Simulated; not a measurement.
## Simulated STM of Pd(100)-c(2x2)-Au surface alloy

What would an STM show on Pd(100)-c(2x2)-Au surface alloy at several biases?

Method: plane-wave DFT, PBE, built-in PAW, in the first sound run; inputs show where later runs differ.

### Step 1. The structure

The cell holds 8 atoms: 7 Pd and 1 Au. Cell: a = 3.890 Å, b = 3.890 Å, c = 23.135 Å, α = 90.0°, β = 90.0°, γ = 90.0°. Vacuum lies along c.

### Step 2. Relaxing the slab

The structure is relaxed first, because levels and dipoles at a surface follow the positions of the outer atoms.

The input, input.yaml:

```yaml
crystal:
  lattice:
    - [3.89, 0.0, 0.0]
    - [0.0, 3.89, 0.0]
    - [0.0, 0.0, 23.135]
  atoms:
    - { symbol: Pd, position: [0.0, 0.5, 0.3674086881] }
    - { symbol: Pd, position: [0.5, 0.0, 0.3674086881] }
    - { symbol: Pd, position: [0.0, 0.0, 0.4514804409] }
    - { symbol: Pd, position: [0.5, 0.5, 0.4514804409] }
    - { symbol: Pd, position: [0.0, 0.5, 0.5355521936] }
    - { symbol: Pd, position: [0.5, 0.0, 0.5355521936] }
    - { symbol: Pd, position: [0.0, 0.0, 0.6196239464] }
    - { symbol: Au, position: [0.5, 0.5, 0.6325913119] }
kpoints:
  mp_grid: { grid: [7, 7, 1] }
hamiltonian:
  xc: pbe
scf:
  occupations: { method: fermi_dirac, width: 0.1 }
  convergence: { dr2_threshold: 1.0e-08 }
efield:
  axis: 3
  dipole_correction: true
  ramp_position: 0.97
  ramp_width: 0.06
relax:
  f_tol: 0.015
  max_steps: 90
  constraints: [{ sites: [0, 1, 2, 3] }]
output:
  write_potential: true
  write_density: true
  volumetric_format: npy
```

The run is started by

```
$ dft run input.yaml --threads 4 --pin off --max-ram 6144MiB --backend cpu --events-out ev --progress --plain --runs-dir out
```

Numbers of over 12 decimals in the logs are rounded to 6 here.

The log of the run:

```text
Engine: dft, aarch64-unknown-linux-gnu
Pseudopotentials: kind: paw
Pseudopotential: Pd, paw, valence charge 18, recommended cutoff 420 eV (normal), Pd.paw
Pseudopotential: Au, paw, valence charge 19, recommended cutoff 420 eV (normal), Au.paw
Functional definition: PBE
  parameter kappa = 0.804
  parameter beta = 0.066725
  exchange = pbe_x(kappa = kappa, mu = beta*pi^2/3)
  correlation = pbe_c(beta = beta)
Crystal: 8 atoms, lattice volume = 350.081 Å³
Basis set: ecut = 420 eV, 6893 PW (Γ), exchange–correlation on 54×54×320 points (8 copies of the dense FFT grid, shifted against one another)
Bands: 87, of which v1, the nominal top of the filled ones, is band 73 counted from 1 (72 counted from 0)
Symmetry: 8 space group operations
Space group: P4mm (ITA 99), of the structure as read, at distance tolerance 7.0e-5 Å
k-points: 10 of 49
Non-local potential: Pd, projectors of the file, l = 0: 2, l = 1: 2, l = 2: 2, l = 3: 1
Non-local potential: Au, projectors of the file, l = 0: 3, l = 1: 2, l = 2: 2, l = 3: 1
PAW form: soft (Blöchl's): semilocal exchange-correlation on the pseudo side does not see the compensation charge
PAW one-centre angular grid: Pd, 590 points (default); XC on 64 Gauss nodes
PAW one-centre angular grid: Au, 590 points (default); XC on 64 Gauss nodes
Initial density: superposition of atomic densities (neutral atoms: chi_scale 0, normalization atom), corrected by the library's trained network
Initial wavefunctions: pseudopotential atomic-orbital guess
Functional: x = pbe(κ = 0.804, μ = 0.219515), c = pbe(β = 0.066725)
SCF iter   1: F=—  HF=-61957.108169 eV  |F-HF|=—  |Δ(HF+E_count)|=         —  Δρ=1.01e-2  dr2=3.36e0  ethr=1.77e-3  p=0.007 e·Å  D=3.83e-3 V/Å  ΔV_dip=-0.09 eV  dr2_dipole=8.08e-1  V_vac-E_F(+/−)=4.79/4.88 eV  ⟨swp⟩=7.3  Hψ=3787  notcnv=0  defer=19
efield: sawtooth ramp at fractional position 0.9700 (set: `efield.ramp_position`, or a place that a band, a saddle search or an elastic batch's reference lends), width 0.0600; the density the first Hamiltonian is built on has a dipole p = 0.007 e·Å; the dipole correction subtracts the counter field D = 3.83e-3 V/Å, which shifts the + side's vacuum level by -0.09 eV against the − side's; the planar-averaged density in the ramp window peaks in size at 1.6e-5 e/Å³
preconditioner: auto → LDOS  [metal: Δε(μ)=0.006 eV  Ē_g=6.780 eV  σ=0.100 eV  W_gap=0.01  n_scr=88 (ndim 8)  ℏωp=17.9 eV  f_vac=0.598  D(μ)=14.99/eV (n_scr^D=132)  β→1.0]
SCF iter   2: F=—  HF=-61957.021820 eV  |F-HF|=—  |Δ(HF+E_count)|=   8.63e-2  Δρ=5.66e-3  dr2=1.50e-1  ethr=1.77e-3  p=-0.025 e·Å  D=-1.31e-2 V/Å  ΔV_dip=0.30 eV  dr2_dipole=5.49e-4  V_vac-E_F(+/−)=5.42/5.12 eV  ⟨swp⟩=2.4  Hψ=1098  notcnv=0  defer=43
SCF iter   3: F=—  HF=-61957.012481 eV  |F-HF|=—  |Δ(HF+E_count)|=   9.34e-3  Δρ=2.06e-3  dr2=8.97e-2  ethr=1.03e-4  p=-0.022 e·Å  D=-1.13e-2 V/Å  ΔV_dip=0.26 eV  dr2_dipole=3.17e-4  V_vac-E_F(+/−)=5.29/5.03 eV  ⟨swp⟩=2.0  Hψ=1322  notcnv=0  defer=43
SCF iter   4: F=—  HF=-61957.007860 eV  |F-HF|=—  |Δ(HF+E_count)|=   4.62e-3  Δρ=1.55e-3  dr2=2.03e-2  ethr=6.19e-5  p=-0.024 e·Å  D=-1.22e-2 V/Å  ΔV_dip=0.28 eV  dr2_dipole=1.60e-3  V_vac-E_F(+/−)=5.36/5.08 eV  ⟨swp⟩=2.4  Hψ=1210  notcnv=0  defer=43
SCF iter   5: F=—  HF=-61957.007913 eV  |F-HF|=—  |Δ(HF+E_count)|=   5.22e-5  Δρ=7.77e-4  dr2=5.82e-3  ethr=1.40e-5  p=-0.022 e·Å  D=-1.12e-2 V/Å  ΔV_dip=0.26 eV  dr2_dipole=1.66e-4  V_vac-E_F(+/−)=5.36/5.10 eV  ⟨swp⟩=2.2  Hψ=1214  notcnv=0  defer=43
SCF iter   6: F=—  HF=-61957.007542 eV  |F-HF|=—  |Δ(HF+E_count)|=   3.71e-4  Δρ=2.51e-4  dr2=5.29e-4  ethr=4.02e-6  p=-0.021 e·Å  D=-1.09e-2 V/Å  ΔV_dip=0.25 eV  dr2_dipole=1.83e-6  V_vac-E_F(+/−)=5.35/5.10 eV  ⟨swp⟩=2.0  Hψ=1164  notcnv=0  defer=43
SCF iter   7: F=—  HF=-61957.007551 eV  |F-HF|=—  |Δ(HF+E_count)|=   9.35e-6  Δρ=1.28e-4  dr2=1.31e-4  ethr=3.65e-7  p=-0.021 e·Å  D=-1.10e-2 V/Å  ΔV_dip=0.25 eV  dr2_dipole=1.37e-6  V_vac-E_F(+/−)=5.36/5.11 eV  ⟨swp⟩=2.3  Hψ=1227  notcnv=0  defer=43
SCF iter   8: F=—  HF=-61957.007501 eV  |F-HF|=—  |Δ(HF+E_count)|=   4.99e-5  Δρ=7.01e-5  dr2=4.16e-5  ethr=9.04e-8  p=-0.021 e·Å  D=-1.10e-2 V/Å  ΔV_dip=0.26 eV  dr2_dipole=2.91e-7  V_vac-E_F(+/−)=5.36/5.10 eV  ⟨swp⟩=1.8  Hψ=1046  notcnv=0  defer=43
SCF iter   9: F=—  HF=-61957.007533 eV  |F-HF|=—  |Δ(HF+E_count)|=   3.18e-5  Δρ=2.99e-5  dr2=7.02e-6  ethr=2.87e-8  p=-0.021 e·Å  D=-1.11e-2 V/Å  ΔV_dip=0.26 eV  dr2_dipole=4.63e-7  V_vac-E_F(+/−)=5.36/5.10 eV  ⟨swp⟩=1.4  Hψ=832  notcnv=0  defer=43
SCF iter  10: F=—  HF=-61957.006918 eV  |F-HF|=—  |Δ(HF+E_count)|=   6.15e-4  Δρ=8.08e-6  dr2=5.62e-7  ethr=4.84e-9  p=-0.021 e·Å  D=-1.11e-2 V/Å  ΔV_dip=0.26 eV  dr2_dipole=6.60e-9  V_vac-E_F(+/−)=5.36/5.10 eV  ⟨swp⟩=2.1  Hψ=1186  notcnv=0  defer=43
SCF iter  11: F=—  HF=-61957.006919 eV  |F-HF|=—  |Δ(HF+E_count)|=   1.12e-6  Δρ=2.38e-6  dr2=3.26e-8  ethr=3.88e-10  p=-0.021 e·Å  D=-1.11e-2 V/Å  ΔV_dip=0.26 eV  dr2_dipole=1.17e-10  V_vac-E_F(+/−)=5.36/5.10 eV  ⟨swp⟩=2.0  Hψ=1214  notcnv=0  defer=43
SCF iter  12: F=-61957.006920 eV  HF=-61957.006920 eV  |F-HF|=5.29e-9  |Δ(HF+E_count)|=   1.75e-7  Δρ=8.94e-7  dr2=8.26e-9  ethr=6.90e-12  p=-0.021 e·Å  D=-1.11e-2 V/Å  ΔV_dip=0.26 eV  dr2_dipole=3.59e-10  V_vac-E_F(+/−)=5.36/5.10 eV  ⟨swp⟩=9.8  Hψ=5907  notcnv=0
SCF 1 converged in 12 iterations: F = -61957.006920 eV  dr2 = 8.26e-9
  greatest PAW one-centre occupation: 1.000 electrons in one spin orbital (limit 2), on the Au atom at site 7 (counted from 0), in its partial waves of l = 0
relax step   1: F+E_penalty+E_count = -61957.00691955 eV  Δ(F+E_penalty+E_count) = +0.000e0 eV  max|allowed force component| = 4.140e-1 eV/Å  Δτ_max = 0.0000 Å  (12 SCF iters, accepted)
Initial density: handed on by an earlier stage of this run
Initial wavefunctions: those handed on with the density
iter 1 solved again at ethr=1.92e-4 eV; its pass at ethr=3.10e-3 eV (dr2=2.79e-1 eV) is discarded
SCF iter   1: F=—  HF=-61957.102971 eV  |F-HF|=—  |Δ(HF+E_count)|=         —  Δρ=7.67e-3  dr2=2.55e-1  ethr=1.92e-4  p=-0.021 e·Å  D=-1.11e-2 V/Å  ΔV_dip=0.26 eV  dr2_dipole=1.61e-2  V_vac-E_F(+/−)=5.37/5.12 eV  ⟨swp⟩=2.0  Hψ=3364  notcnv=0  defer=31
[...]
SCF iter   8: F=—  HF=-61957.066012 eV  |F-HF|=—  |Δ(HF+E_count)|=   5.42e-7  Δρ=6.08e-6  dr2=2.04e-7  ethr=2.14e-9  p=-0.017 e·Å  D=-8.81e-3 V/Å  ΔV_dip=0.20 eV  dr2_dipole=6.79e-9  V_vac-E_F(+/−)=5.32/5.11 eV  ⟨swp⟩=1.8  Hψ=1085  notcnv=0  defer=44
SCF iter   9: F=—  HF=-61957.066012 eV  |F-HF|=—  |Δ(HF+E_count)|=   3.98e-8  Δρ=2.84e-6  dr2=5.65e-8  ethr=1.41e-10  p=-0.017 e·Å  D=-8.81e-3 V/Å  ΔV_dip=0.20 eV  dr2_dipole=2.74e-13  V_vac-E_F(+/−)=5.32/5.11 eV  ⟨swp⟩=2.2  Hψ=1175  notcnv=0  defer=44
SCF iter  10: F=—  HF=-61957.066012 eV  |F-HF|=—  |Δ(HF+E_count)|=   2.21e-8  Δρ=1.48e-6  dr2=1.93e-8  ethr=3.90e-11  p=-0.017 e·Å  D=-8.81e-3 V/Å  ΔV_dip=0.20 eV  dr2_dipole=4.35e-10  V_vac-E_F(+/−)=5.32/5.11 eV  ⟨swp⟩=2.3  Hψ=1176  notcnv=0  defer=44
SCF iter  11: F=-61957.066012 eV  HF=-61957.066012 eV  |F-HF|=9.85e-9  |Δ(HF+E_count)|=   1.90e-8  Δρ=7.46e-7  dr2=4.80e-9  ethr=6.90e-12  p=-0.017 e·Å  D=-8.81e-3 V/Å  ΔV_dip=0.20 eV  dr2_dipole=2.77e-10  V_vac-E_F(+/−)=5.32/5.11 eV  ⟨swp⟩=8.8  Hψ=5387  notcnv=0
SCF 3 converged in 11 iterations: F = -61957.066012 eV  dr2 = 4.80e-9
relax step   3: F+E_penalty+E_count = -61957.06601219 eV  Δ(F+E_penalty+E_count) = -1.791e-2 eV  max|allowed force component| = 2.508e-2 eV/Å  Δτ_max = 0.0553 Å  (11 SCF iters, accepted)
SCF iter   1: F=—  HF=-61957.066742 eV  |F-HF|=—  |Δ(HF+E_count)|=         —  Δρ=2.03e-4  dr2=1.63e-4  ethr=2.00e-6  p=-0.017 e·Å  D=-8.81e-3 V/Å  ΔV_dip=0.20 eV  dr2_dipole=4.80e-6  V_vac-E_F(+/−)=5.32/5.11 eV  ⟨swp⟩=2.8  Hψ=1598  notcnv=0  defer=44
efield: sawtooth ramp at fractional position 0.9700 (set: `efield.ramp_position`, or a place that a band, a saddle search or an elastic batch's reference lends), width 0.0600; the density the first Hamiltonian is built on has a dipole p = -0.017 e·Å; the dipole correction subtracts the counter field D = -8.81e-3 V/Å, which shifts the + side's vacuum level by +0.20 eV against the − side's; the planar-averaged density in the ramp window peaks in size at 3.4e-6 e/Å³
preconditioner: auto → LDOS  [metal: Δε(μ)=0.022 eV  Ē_g=6.925 eV  σ=0.100 eV  W_gap=0.06  n_scr=88 (ndim 8)  ℏωp=17.9 eV  f_vac=0.597  D(μ)=15.42/eV (n_scr^D=140)  β→1.0]
SCF iter   2: F=—  HF=-61957.066724 eV  |F-HF|=—  |Δ(HF+E_count)|=   1.75e-5  Δρ=1.31e-4  dr2=9.61e-5  ethr=1.12e-7  p=-0.017 e·Å  D=-8.88e-3 V/Å  ΔV_dip=0.21 eV  dr2_dipole=8.75e-7  V_vac-E_F(+/−)=5.32/5.11 eV  ⟨swp⟩=3.0  Hψ=1808  notcnv=0  defer=44
SCF iter   3: F=—  HF=-61957.066733 eV  |F-HF|=—  |Δ(HF+E_count)|=   9.00e-6  Δρ=3.92e-5  dr2=1.35e-5  ethr=6.63e-8  p=-0.017 e·Å  D=-8.90e-3 V/Å  ΔV_dip=0.21 eV  dr2_dipole=3.50e-9  V_vac-E_F(+/−)=5.32/5.11 eV  ⟨swp⟩=2.0  Hψ=1462  notcnv=0  defer=44
SCF iter   4: F=—  HF=-61957.066723 eV  |F-HF|=—  |Δ(HF+E_count)|=   1.00e-5  Δρ=1.62e-5  dr2=1.88e-6  ethr=9.33e-9  p=-0.017 e·Å  D=-8.90e-3 V/Å  ΔV_dip=0.21 eV  dr2_dipole=1.43e-9  V_vac-E_F(+/−)=5.32/5.11 eV  ⟨swp⟩=2.6  Hψ=1327  notcnv=0  defer=44
SCF iter   5: F=—  HF=-61957.066120 eV  |F-HF|=—  |Δ(HF+E_count)|=   6.03e-4  Δρ=7.25e-6  dr2=5.39e-7  ethr=1.30e-9  p=-0.017 e·Å  D=-8.91e-3 V/Å  ΔV_dip=0.21 eV  dr2_dipole=1.65e-8  V_vac-E_F(+/−)=5.32/5.11 eV  ⟨swp⟩=2.0  Hψ=1176  notcnv=0  defer=44
SCF iter   6: F=—  HF=-61957.066121 eV  |F-HF|=—  |Δ(HF+E_count)|=   2.59e-7  Δρ=2.51e-6  dr2=5.79e-8  ethr=3.72e-10  p=-0.017 e·Å  D=-8.91e-3 V/Å  ΔV_dip=0.21 eV  dr2_dipole=4.60e-9  V_vac-E_F(+/−)=5.32/5.11 eV  ⟨swp⟩=1.7  Hψ=875  notcnv=0  defer=44
SCF iter   7: F=—  HF=-61957.066121 eV  |F-HF|=—  |Δ(HF+E_count)|=   2.64e-8  Δρ=1.15e-6  dr2=1.17e-8  ethr=3.99e-11  p=-0.017 e·Å  D=-8.91e-3 V/Å  ΔV_dip=0.21 eV  dr2_dipole=1.71e-9  V_vac-E_F(+/−)=5.32/5.11 eV  ⟨swp⟩=2.0  Hψ=1165  notcnv=0  defer=44
SCF iter   8: F=-61957.066121 eV  HF=-61957.066121 eV  |F-HF|=7.60e-9  |Δ(HF+E_count)|=   1.12e-8  Δρ=7.22e-7  dr2=3.74e-9  ethr=6.90e-12  p=-0.017 e·Å  D=-8.91e-3 V/Å  ΔV_dip=0.21 eV  dr2_dipole=1.24e-10  V_vac-E_F(+/−)=5.32/5.11 eV  ⟨swp⟩=8.8  Hψ=5305  notcnv=0
SCF 4 converged in 8 iterations: F = -61957.066121 eV  dr2 = 3.74e-9
relax step   4: F+E_penalty+E_count = -61957.06612068 eV  Δ(F+E_penalty+E_count) = -1.085e-4 eV  max|allowed force component| = 8.180e-4 eV/Å  Δτ_max = 0.0038 Å  (8 SCF iters, accepted)
NSCF: frozen V_eff on 10 k-points
the band table was solved once a step of the walk had ended and its energy, with any forces and stress, was formed, with the checks that follow a solve (4659 applications of the Hamiltonian). They found nothing against the state; the energy, forces and stress were not computed again (output.eigenvalues in the input reference)
WARN: The output density's exchange-correlation potential varies sharply where the density is thin. Do not read a vacuum level from v_tot or v_xc, or from such a field of the output density. On a cell that repeats whose density bears no net charge and no dipole along the vacuum's axis use v_es (v_loc + v_h of the components); under efield.dipole_correction with no amplitude use v_es + v_field, which holds any externa [...]
SCF converged after 8 iterations
Free energy (F): -61957.066121 eV
Harris-Foulkes:  -61957.066121 eV  (|F-HF|=7.60e-9)
Internal energy: -61956.581388 eV  (E = F + TS)
E sigma→0 (E₀):  -61956.823754 eV
Entropy (-TS):   -0.484733 eV (-60.592 meV/atom)
Fermi energy:    3.385849 eV
Dipole field:    D = -0.008897 V/Å  (p = -0.017213 e·Å, saw-weighted, corrected)
Work function:   Φ+ = 5.3205 eV   Φ− = 5.1146 eV
Levels:          The Fermi level and band energies are counted from a zero that moves with the ramp; work functions are not
--- Per-component energies (eV) ---
  E_band       = -3501.747480
  E_kinetic    = 4198.228727
  E_local      = -224811.484592  (includes V_loc(G=0)·N_el)
  E_nonlocal   = 1597.899484
  E_hartree    = 109967.336580
  E_xc         = -1403.707134
  E_vxc        = -1749.413773  (∫ρ·V_xc dr)
  E_paw        = -35960.845767  (= ΣΔE_a)
  E_vpaw       = -2671.575980  (= ΣTr[D̂ρ^β])
  E_aug_tail   = 0.003016  (compensation charges beyond the density's cutoff)
  E_efield     = 0.000077  (sawtooth field / dipole correction)
  E_vefield    = -0.083571  (∫n·V_field dr)
  E_ewald      = 84455.988222
  E_smearing   = -0.484733  (= −TS)
  E_closure    = 0.000000  (closes the sum)
  Σ components = -61957.066121   (vs F -61957.066121, Δ=0.00e0)
--- Forces (eV/Å), atoms counted from 1 ---
  atom   1  Pd    -0.00000000     0.00000000    -0.16331958
  atom   2  Pd    -0.00000000     0.00000000    -0.16331958
  atom   3  Pd    -0.00000000     0.00000000     0.15744512
  atom   4  Pd     0.00000000     0.00000000     0.16785048
  atom   5  Pd     0.00000000     0.00000000     0.00081798
  atom   6  Pd    -0.00000000     0.00000000     0.00081798
  atom   7  Pd    -0.00000000     0.00000000    -0.00044265
  atom   8  Au    -0.00000000     0.00000000     0.00013852
  max |Σ_I F_I| component: 1.17e-5 eV/Å
--- Band table (eV; the first three rows and the last of 10) ---
  k-point 0: bands = [... 69 lower, 3.4412, 3.4412, 3.7384, 3.7852, 3.8243, 4.0181, 4.2882, 5.7993, ... 10 higher]
  k-point 1: bands = [... 69 lower, 3.2676, 3.3323, 3.4076, 3.5055, 3.5573, 3.7317, 4.8515, 6.4719, ... 10 higher]
  k-point 2: bands = [... 69 lower, 2.9419, 2.9798, 3.0234, 3.3381, 3.4289, 3.9263, 4.5732, 5.9600, ... 10 higher]
  k-point 9: bands = [... 69 lower, 3.0901, 3.1635, 3.2496, 3.8562, 4.3427, 5.3460, 5.3605, 5.4719, ... 10 higher]
--- Relaxed structure (4 steps of the walk, 4 accepted, 0 SCFs on fresh bases) ---
  F+E_penalty+E_count = -61957.06612068 eV   max|allowed force component| = 8.180e-4 eV/Å
  atoms:
    - { symbol: Pd, position: [0.0, 0.5, 0.3674086881] }
    - { symbol: Pd, position: [0.5, 0.0, 0.3674086881] }
    - { symbol: Pd, position: [0.0, 0.0, 0.451480] }
    - { symbol: Pd, position: [0.5, 0.5, 0.451480] }
    - { symbol: Pd, position: [0, 0.5, 0.538482] }
    - { symbol: Pd, position: [0.5, 0.0, 0.538482] }
    - { symbol: Pd, position: [0, 0.0, 0.625467] }
    - { symbol: Au, position: [0.5, 0.5, 0.629971] }
```

Run time: 27 s. Hardware: 4 threads of Arm Neoverse V2, shared host; peak memory 0.97 GiB; 1.7 min of CPU time.

Step by step:

```
step  energy less that of the first step (eV)  largest force component (eV/Å)
   1                                   0.0000                          0.4140
   2                                  -0.0412                          0.3604
   3                                  -0.0591                          0.0251
   4                                  -0.0592                          0.0008
```

Forces are held to the 8 operations that the run works with; a distortion that breaks them can't arise in this run.

The atoms that moved most (Å):

```
atom     dx     dy      dz  length
 Pd7  0.000  0.000   0.135   0.135
 Pd5  0.000  0.000   0.068   0.068
 Pd6  0.000  0.000   0.068   0.068
 Au8  0.000  0.000  -0.061   0.061
```

This step gave:

- energy at zero smearing: -61956.8238 eV
- work function, upper face: 5.320 eV
- work function, lower face: 5.115 eV
- dipole along the normal: -0.01721 e·Å
- step between the vacuum levels: 0.2058 eV

The relaxation took 4 steps and lowered the energy by 0.059 eV; the largest force on the free atoms ends at 8.2e-4 eV/Å.

The work function of the upper face is 5.32 eV.

(Part 1 of 3 ends here.)

[Logs are printed without paths, hosts, clocks, repeated set-up lines and the standing remarks that a program may print on its own settings, such as how far it seeks lower states.]

[Hosts, paths, dates, database ids (printed as entryN), source tags and the programs' standing remarks are cut or masked in the printed files.]
